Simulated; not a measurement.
## 1T-SnS2 under CrSi2As4, AA': dipole of the cell against applied field, fitted and tested on a withheld row

System: 1T-SnS2 under CrSi2As4, AA', 2 S, 1 Sn, 4 As, 2 Si and 1 Cr in the cell. Cell as run: a = 3.633, b = 3.633, c = 34.405 Å, angles 90.0, 90.0, 120.0°, 10 atoms. From the study “Stack of 1T-SnS2 under CrSi2As4, upper layer turned by 180° in a perpendicular field”.

Method: plane-wave DFT, PBE+U-D3(BJ), built-in PAW; response to a field along the normal, atoms held. The program's warnings: dispersion switch in reach, filled band counts differ across k points and stability check not made. There is no gap over 0.03 eV, with or without the field. Spin-orbit coupling is left out, which matters for the bands of elements this heavy. The outer anions sit over the metal atoms, one of several polytypes of such layers and not the lowest for every compound.

The table, with one value held back:

| applied field (V/Å) | dipole of the cell (e·Å) |
| --- | --- |
| -0.3 | -0.3204 |
| -0.1 | ? |
| 0 | 0.0153 |
| 0.1 | 0.1304 |
| 0.5 | 0.5919 |

**Question.** Fit the rows given and predict the dipole of the cell at applied field = -0.1 V/Å.

**Law.** In a weak field the induced dipole is proportional to the field, so the points should lie on a straight line whose intercept is the permanent dipole. In symbols, p = c0 + c1 F, with dipole of the cell in e·Å.

**Fit.** Least squares on 4 rows: the means are 0.075 for F and 0.1043 for the value; the sums about the means are Sxx = 0.3275 and Sxy = 0.37382. So c1 = Sxy/Sxx = 1.14144 and c0 = 0.1043 − c1 × 0.075 = 0.018692.

| applied field (V/Å) | computed | fit | computed − fit |
| --- | --- | --- | --- |
| -0.3 | -0.3204 | -0.32374 | 0.00334 |
| 0 | 0.0153 | 0.01869 | -0.00339 |
| 0.1 | 0.1304 | 0.13284 | -0.00244 |
| 0.5 | 0.5919 | 0.58941 | 0.00249 |

The slope, 1.14 e Å²/V, is the response of the cell; times 14.40 eV Å it is a polarisability volume α of 16.4 Å³. Over the cell's area of 11.43 Å², 4πα/A = 18.1 Å, which in a slab model is d (1 − 1/ε).

**Prediction.** At applied field = -0.1 V/Å the law predicts -0.09545 e·Å. The computed value is -0.0993 e·Å, 0.00385 below the prediction. The row lies between fitted rows, so this is an interpolation. The miss is 1.3 times the rms residual of the fit, 0.00295.

Wall times in the study that this comes from, which may hold more runs than are used here (PBE+U-D3(BJ), spin-polarised, CrSi2SnAs4S2, 10 atoms, k-mesh 18×18×1, cutoff 420 eV), all on 4 threads of Intel Xeon Platinum 8488C (Sapphire Rapids), shared host:

| run | runs | wall time |
| --- | --- | --- |
| SCF, bands and DOS | 2 | 2.2 min each |
| SCF and bands | 3 | 1.9 to 2 min each |

[Hosts, paths, dates, database ids (printed as entryN), source tags and the programs' standing remarks are cut or masked in the printed files.]

[Maps of the electrostatic potential energy from the program leave out the sawtooth potential of an applied field or a dipole correction, so their vacuum need not be flat; planar profiles and work functions include it.]
